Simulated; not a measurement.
Records of electronic-structure calculations.

```
LaBi (model cell, started as zinc blende): phonons and vibrational spectra
1.0
     0.00000    3.64822    3.64822
     3.64822    0.00000    3.64822
     3.64822    3.64822    0.00000
La Bi
1 1
Direct
  0.00000 0.00000 0.00000
  0.25000 0.25000 0.25000
# method: DFT PBEsol, scalar-relativistic, plane waves, PAW
# program: unnamed code
# settings of one run: cutoff 420 eV, 8×8×8 k-mesh, 4×4×4 q-mesh, fixed occupations
# cost: 4 runs, 5 min in all on 4 threads of Arm Neoverse V2, shared host (the runs of this entry)
# notes: The structure was built from a prototype and need not be the compound’s stable phase. The program’s warnings: phonon interpolation lacks quadrupole term and vibrations at or below zero. The program warns that the interpolation holds no quadrupole term, so branches close to Γ can be off in this crystal. Spin-orbit coupling is left out, which can matter for the heavy elements here. The starting cell was built on a prototype and not taken from a measurement, so the phase need not exist. With the macroscopic field of the longitudinal modes the top of the zone-centre spectrum lies at 139 cm⁻¹, against 117 cm⁻¹ without it. [rest of the remark cut]
# space group after relaxation (within 0.01 Å): F-43m
# volume per atom: 48.6 Å³
# gap on the k-mesh: 1.15 eV
# highest optical mode at the zone centre (no LO-TO term): 117 cm⁻¹
# top of the zone-centre spectrum with the field: 139 cm⁻¹
# lowest optical zone-centre mode: 117 cm⁻¹
# mean high-frequency dielectric constant: 9.16
# mean static dielectric constant: 12.9
# largest Born charge (third of the trace): 2.92 e
# lowest mode on the q mesh (acoustic modes at Γ apart): 2.0 cm⁻¹
# highest frequency on the path or at a solved wavevector: 139 cm⁻¹
# imaginary modes on the 4×4×4 q mesh: none
```

[Logs are printed without paths, hosts, clocks, repeated set-up lines and the standing remarks that a program may print on its own settings, such as how far it seeks lower states.]

[Hosts, paths, dates, database ids (printed as entryN), source tags and the programs' standing remarks are cut or masked in the printed files.]
